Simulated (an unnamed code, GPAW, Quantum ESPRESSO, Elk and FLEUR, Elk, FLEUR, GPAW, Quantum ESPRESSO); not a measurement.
# Nickel in 5 programs: moments and magnetic orders

Aim: run the same typed orders of Nickel in the unnamed code, GPAW, Quantum ESPRESSO, Elk and FLEUR, with one cell, functional, mesh and smearing, and see how far moments and energies hang on the program.

Main program and level: unnamed code, GPAW, Quantum ESPRESSO, Elk and FLEUR; PBE, collinear spins, no spin–orbit coupling, Fermi–Dirac smearing of 0.05 eV.

## (1) Set-up

The structure is cubic, space group Fm-3m (No. 225). Conventional cell: a = 3.524 Å, b = 3.524 Å, c = 3.524 Å, α = 90.00°, β = 90.00°, γ = 90.00°. Ni has 12 Ni at 2.49 Å nearest.

As a file:

```cif
data_structure
_symmetry_space_group_name_H-M 'Fm-3m'
_symmetry_Int_Tables_number 225
_cell_length_a 3.5239
_cell_length_b 3.5239
_cell_length_c 3.5239
_cell_angle_alpha 90.000
_cell_angle_beta 90.000
_cell_angle_gamma 90.000
_cell_volume 43.76
loop_
_atom_site_label
_atom_site_type_symbol
_atom_site_symmetry_multiplicity
_atom_site_Wyckoff_symbol
_atom_site_fract_x
_atom_site_fract_y
_atom_site_fract_z
_atom_site_occupancy
Ni1 Ni 4 a 0.00000 0.00000 0.00000 1
```

## (2) the unnamed code (plane waves, PAW)

Plane waves with its own PAW files (soft_1), which freeze the core. Its search for a lower state at the end was switched off for all its runs here.

Contents of input.yaml:

```yaml
crystal:
  lattice:
    - [0.0, 1.761935, 1.761935]
    - [1.761935, 0.0, 1.761935]
    - [1.761935, 1.761935, 0.0]
  atoms:
    - { symbol: Ni, position: [0.0, 0.0, 0.0], spin: 1.0 }
magnetization:
  spin_polarized: true
kpoints:
  mp_grid: { grid: [16, 16, 16] }
hamiltonian:
  xc: pbe
  pseudopotentials: { kind: paw, paw: { folder: soft_1 } }
scf:
  occupations: { method: fermi_dirac, width: 0.05 }
  lower_state_search: "off"
checkpoint:
  write: ground.run
  compress: false
  write_wavefunctions: false
  write_every: 100000
```

Run with:

```
$ dft run input.yaml --threads 4 --pin off --max-ram 8192MiB --backend cpu --events-out ev --progress --plain --runs-dir out
```

Numbers of over 12 decimals in the logs are rounded to 6 here.

The log of the run:

```text
Engine: dft, x86_64-unknown-linux-gnu
Pseudopotentials: kind: paw
Pseudopotential: Ni, paw, valence charge 18, recommended cutoff 420 eV (normal), soft_1/Ni.paw
Functional definition: PBE
  parameter kappa = 0.804
  parameter beta = 0.066725
  exchange = pbe_x(kappa = kappa, mu = beta*pi^2/3)
  correlation = pbe_c(beta = beta)
Crystal: 1 atoms, lattice volume = 10.940 Å³
Basis set: ecut = 420 eV, 181 PW (Γ)
Bands: 14, of which v1, the nominal top of the filled ones, is band 9 counted from 1 (8 counted from 0)
Symmetry: 48 space group operations
Space group: Fm-3m (ITA 225), of the structure as read, at distance tolerance 2.2e-5 Å
Magnetic group: BNS 225.116 (UNI 1618), of the structure as read, at distance tolerance 2.2e-5 Å
k-points: 145 of 4096
Non-local potential: Ni, projectors of the file, l = 0: 3, l = 1: 2, l = 2: 3, l = 3: 1
PAW form: soft (Blöchl's): semilocal exchange-correlation on the pseudo side does not see the compensation charge
PAW one-centre angular grid: Ni, 590 points (default); XC on 64 Gauss nodes
Initial density: superposition of atomic densities (chi_scale 0.1, normalization cell)
Starting moments: Σ|m| = 1 μB on 1 of 1 site
Initial wavefunctions: pseudopotential atomic-orbital guess
Functional: x = pbe(κ = 0.804, μ = 0.219515), c = pbe(β = 0.066725)
iter 1 solved again at ethr=1.07e-4 eV; its pass at ethr=3.10e-3 eV (dr2=1.93e-2 eV) is discarded
SCF iter   1: F=—  HF=-5839.723187 eV  |F-HF|=—  |Δ(HF+E_count)|=         —  Δρ=3.14e-2 (↑1.80e-2 ↓3.14e-2)  dr2=1.93e-2  dr2_m=5.52e-2  M=0.697 μB ∫|m|=0.739 μB  β_m=0.30  ethr=1.07e-4  ⟨swp⟩=1.0  Hψ=24378  notcnv=0
[...]
iter 13 did not close the SCF: its close was put off for a magnetic moment that had not settled (scf_convergence_deferred on its scf_iter line)
SCF iter  13: F=-5839.731010 eV  HF=-5839.731010 eV  |F-HF|=1.37e-9  |Δ(HF+E_count)|=   6.89e-8  Δρ=8.99e-6 (↑8.99e-6 ↓4.00e-6)  dr2=1.95e-9  dr2_m=3.90e-9  M=0.606 μB ∫|m|=0.698 μB  β_m=0.95  ethr=4.87e-11  ⟨swp⟩=1.1  Hψ=11267  notcnv=0
SCF iter  14: F=-5839.731010 eV  HF=-5839.731010 eV  |F-HF|=5.64e-11  |Δ(HF+E_count)|=  9.28e-10  Δρ=2.07e-6 (↑2.07e-6 ↓1.23e-6)  dr2=1.85e-10  dr2_m=1.93e-10  M=0.606 μB ∫|m|=0.698 μB  ethr=1.09e-11  ⟨swp⟩=1.0  Hψ=11540  notcnv=0
SCF 1 converged in 14 iterations: F = -5839.731010 eV  dr2 = 1.85e-10
[...]
SCF converged after 14 iterations
Magnetization: 0.6064 μB (9.3032 up, 8.6968 down)
Absolute magnetization: 0.6993 μB (∫|ρ↑−ρ↓|, with the PAW one-centre terms)
Spin contamination: 0.0068 ħ² per cell (⟨S²⟩ above its minimum at these occupations)
Per-site moments (μB) at R_I (Å): [(0.645366, 1.027848)]
Free energy (F): -5839.731010 eV
Harris-Foulkes:  -5839.731010 eV  (|F-HF|=5.64e-11)
Internal energy: -5839.716867 eV  (E = F + TS)
E sigma→0 (E₀):  -5839.723939 eV
Entropy (-TS):   -0.014143 eV (-14.143 meV/atom)
Fermi energy:    17.836275 eV
--- Per-component energies (eV) ---
  E_band       = -290.364307
  E_kinetic    = 339.112400
  E_local      = -2745.919979  (includes V_loc(G=0)·N_el)
  E_nonlocal   = -117.584731
  E_hartree    = 1488.787762
  E_xc         = -112.812246
  E_vxc        = -145.551635  (∫ρ·V_xc dr)
  E_paw        = -1656.199737  (= ΣΔE_a)
  E_vpaw       = -597.995965  (= ΣTr[D̂ρ^β])
  E_aug_tail   = 0.001109  (compensation charges beyond the density's cutoff)
  E_ewald      = -3035.101444
  E_smearing   = -0.014143  (= −TS)
  E_closure    = 0.000000  (closes the sum)
  Σ components = -5839.731010   (vs F -5839.731010, Δ=0.00e0)
```

Run time: 2.6 s. Hardware: 4 threads of Intel Xeon Platinum 8488C (Sapphire Rapids), shared host; peak memory 0.29 GiB; 5.2 s of CPU time.

Reading the cycles: dr2 is the Hartree energy of the density residual (eV), the measure of convergence; HF is the Harris–Foulkes estimate of the energy, which meets the free energy F at convergence.

Site moment by atom:

```
atom  site moment (μB)
 Ni1             0.645
```

The run ends ferromagnetic, with a net moment of 0.606 μB a cell.

## (3) Parallel start in GPAW

Plane waves with the program's own PAW setups, which fix its choice of frozen core and projectors.

Contents of order1.py:

```python
import json
import numpy as np
from ase import Atoms
from ase.parallel import paropen, parprint
from gpaw import GPAW

atoms = Atoms(['Ni'],
    cell=[[0.0, 1.761935, 1.761935],
         [1.761935, 0.0, 1.761935],
         [1.761935, 1.761935, 0.0]],
    scaled_positions=[[0.0, 0.0, 0.0]],
    pbc=True,
    magmoms=[1.0])
atoms.calc = GPAW(mode={'name': 'pw', 'ecut': 550},
    xc='PBE',
    kpts={'size': (16, 16, 16), 'gamma': True},
    occupations={'name': 'fermi-dirac', 'width': 0.05},
    convergence={'density': 1e-05, 'energy': 1e-05},
    maxiter=200,
    symmetry={'tolerance': 1e-4},
    txt='order1.txt')
e = atoms.get_potential_energy(force_consistent=True)
res = {'free_energy': e, 'energy_sigma0': atoms.get_potential_energy(), 'fermi_energy': atoms.calc.get_fermi_level()}
res['moments'] = atoms.get_magnetic_moments().tolist()
res['total'] = atoms.get_magnetic_moment()
parprint('site moments (muB):', np.round(res['moments'], 3))
parprint(f"total moment: {res['total']:.3f} muB")
parprint(f'free energy: {e:.6f} eV')
atoms.calc.write('order1.gpw')
with paropen('results.json', 'w') as f:
    json.dump(res, f)
```

Run with:

```
$ OMP_NUM_THREADS=1 mpirun -n 4 gpaw python order1.py > order1.log
```

The log of the run:

```text
site moments (muB): [0.647]
total moment: 0.608 muB
free energy: -7.292968 eV

--- order1.txt ---
Input parameters:
  mode=PW(ecut=550),
  convergence={'density': 1e-05, 'energy': 1e-05},
  kpts=MonkhorstPack(size=(16, 16, 16), gamma=True),
  maxiter=200,
  occupations=Occupations(name='fermi-dirac', width=0.05),
  symmetry=Symmetry(tolerance=0.0001),
  xc=XC(name='PBE')

Diagonalizing LCAO Hamiltonian
Converting LCAO to pw mode

       Ni

Atoms  # Å, Bohr magnetons
|   | symbol |        x |        y |        z |    initial magnetic moments |
|---|--------|----------|----------|----------|-----------------------------|
| 0 |     Ni | 0.000000 | 0.000000 | 0.000000 | ( 0.0000,  0.0000,  1.0000) |

Number of symmetries: 48

BZ-sampling:
  Number of BZ points: 4096
  Number of IBZ points: 145

  Monkhorst-Pack size: [16, 16, 16]
  Monkhorst-Pack shift: [0.03125, 0.03125, 0.03125]

Plane wave coefficients: 332
Cutoff: 550.0 eV

Spin-components: 2 (collinear spins)
Bands:           12
Projectors:      6
Spin-degeneracy: 1
Datatype:        complex128

Parallelization:
  kpt:    4
  domain: 1
  band:   1

Density:
  Valence electrons: 16.0
  Components: 2
  Grid points: [14 14 14]
  Charge: 0.0  # |e|

Potential:
  Grid points: [14 14 14]

[... setups left out ...]
Reference energy: -41367.998447  # eV

convergence criteria:
- Maximum integral of absolute [dens]ity change: 1e-05 electrons / valence electron
- Maximum [total energy] change in last 3 cyles: 1e-05 eV / valence electron
- Maximum integral of absolute [eigenst]ate change: 4e-08 eV^2 / valence electron
maximum number of iterations: 200

SCF iterations
[...]
|iter:   6|   -7.286062 | -4.76 | -2.53 |  +0.6058|
|iter:   7|   -7.286103 | -5.17 | -2.86 |  +0.6059|
|iter:   8|   -7.286106c| -6.78 | -3.55 |  +0.6067|
|iter:   9|   -7.286106c| -6.82 | -3.86 |  +0.6080|
|iter:  10|   -7.286105c| -8.31c| -4.63 |  +0.6080|
|iter:  11|   -7.286105c| -7.80c| -5.02c|  +0.6080|

Converged in 11 steps
Energy contributions relative to reference atoms: (reference = -41367.998447)

Energy contributions:
  Kinetic:           6.221239
  Coulomb:          -4.436789
  Zero:              0.088798
  External:          0.000000
  Xc:               -9.152490
  Entropy:          -0.013727
  Spinorbit:         0.000000
  ----------------------------
  Free energy:      -7.292968
  Extrapolated:     -7.286105

dipole moment: (-7.215960, -7.215960, -7.215960)  # |e|*Ang

Total magnetic moment: (0.000000, 0.000000, 0.607958)

Local magnetic moments
|        x |        y |        z |
|----------|----------|----------|
| 0.000000 | 0.000000 | 0.647108 |  # Ni   0

Fermi level: 8.510
Eigenvalues  # (at kpt = [0.000, 0.000, 0.000])
| band index |      eig [eV] | occ [0-1] |      eig [eV] | occ [0-1] |
|------------|---------------|-----------|---------------|-----------|
|          0 |       -55.458 |     1.000 |       -54.657 |     1.000 |
|          1 |       -55.458 |     1.000 |       -54.657 |     1.000 |
|          2 |       -55.458 |     1.000 |       -54.657 |     1.000 |
|          3 |        -0.666 |     1.000 |        -0.710 |     1.000 |
|          4 |         6.031 |     1.000 |         6.776 |     1.000 |
[...]
|          8 |         7.230 |     1.000 |         7.807 |     1.000 |
|          9 |        35.693 |     0.000 |        31.880 |     0.000 |
|         10 |        35.693 |     0.000 |        35.671 |     0.000 |
|         11 |        35.693 |     0.000 |        35.671 |     0.000 |

No gap
No difference between direct/indirect transitions
```

Spin moment in the augmentation sphere by atom:

```
atom  spin moment in the augmentation sphere (μB)
 Ni1                                        0.647
```

The run ends ferromagnetic, with a net moment of 0.608 μB a cell, as in the unnamed code.

## (4) Quantum ESPRESSO: the parallel start

Plane waves with published pseudopotentials, named in the input.

Contents of pw.in:

```
&CONTROL
  calculation = 'scf'
  prefix = 'pwscf'
  outdir = './tmp'
  pseudo_dir = './pseudo'
  disk_io = 'nowf'
/
&SYSTEM
  ibrav = 0
  celldm(1) = 8
  nat = 1
  ntyp = 1
  ecutwfc = 40
  ecutrho = 280
  nbnd = 15
  occupations = 'smearing'
  smearing = 'fd'
  degauss = 0.00367493
  nspin = 2
  starting_magnetization(1) = 0.0556
/
&ELECTRONS
  conv_thr = 2d-09
  electron_maxstep = 150
  mixing_beta = 0.3
/
ATOMIC_SPECIES
Ni     58.6934 ni_pbe_v1.4.uspp.F.UPF
CELL_PARAMETERS alat
   0.0000000000000    0.4161968249241    0.4161968249241
   0.4161968249241    0.0000000000000    0.4161968249241
   0.4161968249241    0.4161968249241    0.0000000000000
ATOMIC_POSITIONS crystal
Ni      0.0000000000    0.0000000000    0.0000000000
K_POINTS automatic
16 16 16 0 0 0
```

Run with:

```
$ OMP_NUM_THREADS=1 mpirun -n 4 pw.x -nk 4 -in pw.in > pw.out
```

The log of the run:

```text
Program PWSCF v.7.5 starts
     [... lines left out ...]
     number of atoms/cell      =            1
     [... lines left out ...]
     number of electrons       =        18.00
     number of Kohn-Sham states=           15
     kinetic-energy cutoff     =      40.0000  Ry
     charge density cutoff     =     280.0000  Ry
     scf convergence threshold =      2.0E-09
     [... lines left out ...]
     48 Sym. Ops., with inversion, found
     [... lines left out ...]
     number of k points=   145  Fermi-Dirac smearing, width (Ry)=  0.0037
     [... lines left out ...]
     iteration # 11     ecut=    40.00 Ry     beta= 0.30
     [... lines left out ...]
     Magnetic moment per site  (integrated on atomic sphere of radius R)
     atom   1 (R=0.243)  charge= 16.7040  magn=  0.6648
     [... lines left out ...]
     the Fermi energy is    17.7770 ev
!    total energy              =    -343.27815361 Ry
     estimated scf accuracy    <          1.6E-09 Ry
     smearing contrib. (-TS)   =      -0.00107582 Ry
     [... lines left out ...]
     total magnetization       =     0.62 Bohr mag/cell
     absolute magnetization    =     0.72 Bohr mag/cell
     convergence has been achieved in  11 iterations
   JOB DONE.
```

Spin moment in the atom's sphere by atom:

```
atom  spin moment in the atom's sphere (μB)
 Ni1                                  0.665
```

The run ends ferromagnetic, with a net moment of 0.623 μB a cell, +0.017 μB from the unnamed code.

## (5) Elk (all-electron APW+lo)

An all-electron run has no pseudopotential and relaxes the core; its errors come from the basis and the angular cutoffs instead.

Contents of elk.in:

```
tasks
  0

xctype
  20

rgkmax
  7.0

nempty
  12

swidth
  0.001837

reducebf
  0.5

epsengy
  1e-05

maxscl
  100

lmaxi
  3

spinpol
  .true.

sppath
  './'

avec
  0.00000000000 3.32957459939 3.32957459939
  3.32957459939 0.00000000000 3.32957459939
  3.32957459939 3.32957459939 0.00000000000

atoms
  1
  'Ni.in'
  1
  0.0000000000 0.0000000000 0.0000000000   0.000000 0.000000 -0.050000

ngridk
  16 16 16
```

Run with:

```
$ OMP_NUM_THREADS=2 elk
```

The log of the run:

```text
Warning(gndstate): core states of species 1 leak from the muffin-tin :   0.4056360502E-03

--- INFO.OUT ---
┌─────────────────────────┐
│ Elk code version 11.2.3 │
└─────────────────────────┘

All units are atomic (Hartree, Bohr, etc.)

┌─────────────────────────────────────────────────┐
│ Ground-state run starting from atomic densities │
└─────────────────────────────────────────────────┘

Lattice vectors :
   0.000000000       3.329574599       3.329574599
   3.329574599       0.000000000       3.329574599
   3.329574599       3.329574599       0.000000000

Species : 1 (Ni)
 muffin-tin radius :    2.329364778
 atomic positions (lattice), magnetic fields (Cartesian) :
  1 :   0.00000000  0.00000000  0.00000000    0.00000000  0.00000000 -0.05000000

Total number of atoms per unit cell :    1
Total muffin-tin volume :    52.94209487
 ratio of muffin-tin to unit cell volume :   0.7171415360

Spin treatment :
 spin-polarised
 global magnetic field (Cartesian) :    0.000000000       0.000000000       0.000000000
 collinear magnetisation in z-direction

Number of Bravais lattice symmetries :   48
Number of crystal symmetries         :   48
Crystal has inversion symmetry
Real symmetric eigensolver will be used

k-point grid :     16    16    16
k-point offset :    0.000000000       0.000000000       0.000000000
k-point set is reduced with full crystal symmetry group
Total number of k-points :      145

Muffin-tin radius times maximum |G+k| :    7.000000000
 using average radius
Maximum |G+k| for APW functions       :    3.005111122
Maximum (1/2)|G+k|²                   :    4.515346427
Maximum |G| for potential and density :    12.00000000
Constant for pseudocharge density :    7
 order of it for each species :   14
[...]
[... earlier loops left out ...]

┌──────────────────┐
│ Loop number : 19 │
└──────────────────┘

Energies :
 Fermi                       :     0.279007
 sum of occupied eigenvalues :     -873.58402668645
 electron kinetic            :      1545.0816335529
 core electron kinetic       :      1386.5845311631
 Coulomb                     :     -3002.3078190568
 Coulomb potential           :     -2336.0402236512
 nuclear-nuclear             :     -269.89422819822
 electron-nuclear            :     -3139.6901589719
 Hartree                     :      407.27656811339
 Madelung                    :     -1834.2877072312
 xc potential                :     -82.615402190826
 xc effective B-field        :    -0.10034404518163E-01
 external B-field            :      0.000000
 exchange                    :     -62.261621362414
 correlation                 :     -1.340450
 electron entropic           :    -0.52504207831143E-03
 total energy                :     -1520.8287821211
 (external B-field energy excluded from total)

Density of states at Fermi energy :    46.73767465
 (states/Hartree/unit cell)

Estimated indirect band gap :   0.1798659920E-03
 from k-point 71 to k-point 41
Estimated direct band gap   :   0.1061197941E-02
 at k-point 71

Charges :
 core                        :    12.00000000
 valence                     :    16.00000000
 interstitial                :   0.7798741660
 muffin-tins (core leakage)
  species : 1 (Ni)
   atom 1                    :    27.22012583     (  0.4056360502E-03)
 total in muffin-tins        :    27.22012583
 total calculated charge     :    27.99906815
 total charge                :    28.00000000
 error                       :   0.9318467205E-03

Moments :
 interstitial                :  -0.2493752171E-01
 muffin-tins
  species : 1 (Ni)
   atom 1                    :   0.6302767594
 total in muffin-tins        :   0.6302767594
 total moment                :   0.6053392377

┌──────────────────────────────┐
│ Self-consistent loop stopped │
└──────────────────────────────┘

Warning : core states of species 1 leak from the muffin-tin :   0.4056360502E-03

Wrote STATE.OUT
```

Spin moment in the muffin-tin sphere by atom:

```
atom  spin moment in the muffin-tin sphere (μB)
 Ni1                                      0.630
```

The run ends ferromagnetic, with a net moment of 0.605 μB a cell, as in the unnamed code.

[end of part 1 of 2]

[Logs and program files are shortened in this print: banners, set-up blocks, solver, clock and traceback lines can be left out without a mark of their own.]

[Logs are printed without paths, hosts, clocks, repeated set-up lines and the standing remarks that a program may print on its own settings, such as how far it seeks lower states.]

[Hosts, paths, dates, database ids (printed as entryN), source tags and the programs' standing remarks are cut or masked in the printed files.]

[Where a cell is said to come from a database of computed structures, the database is the Materials Project.]
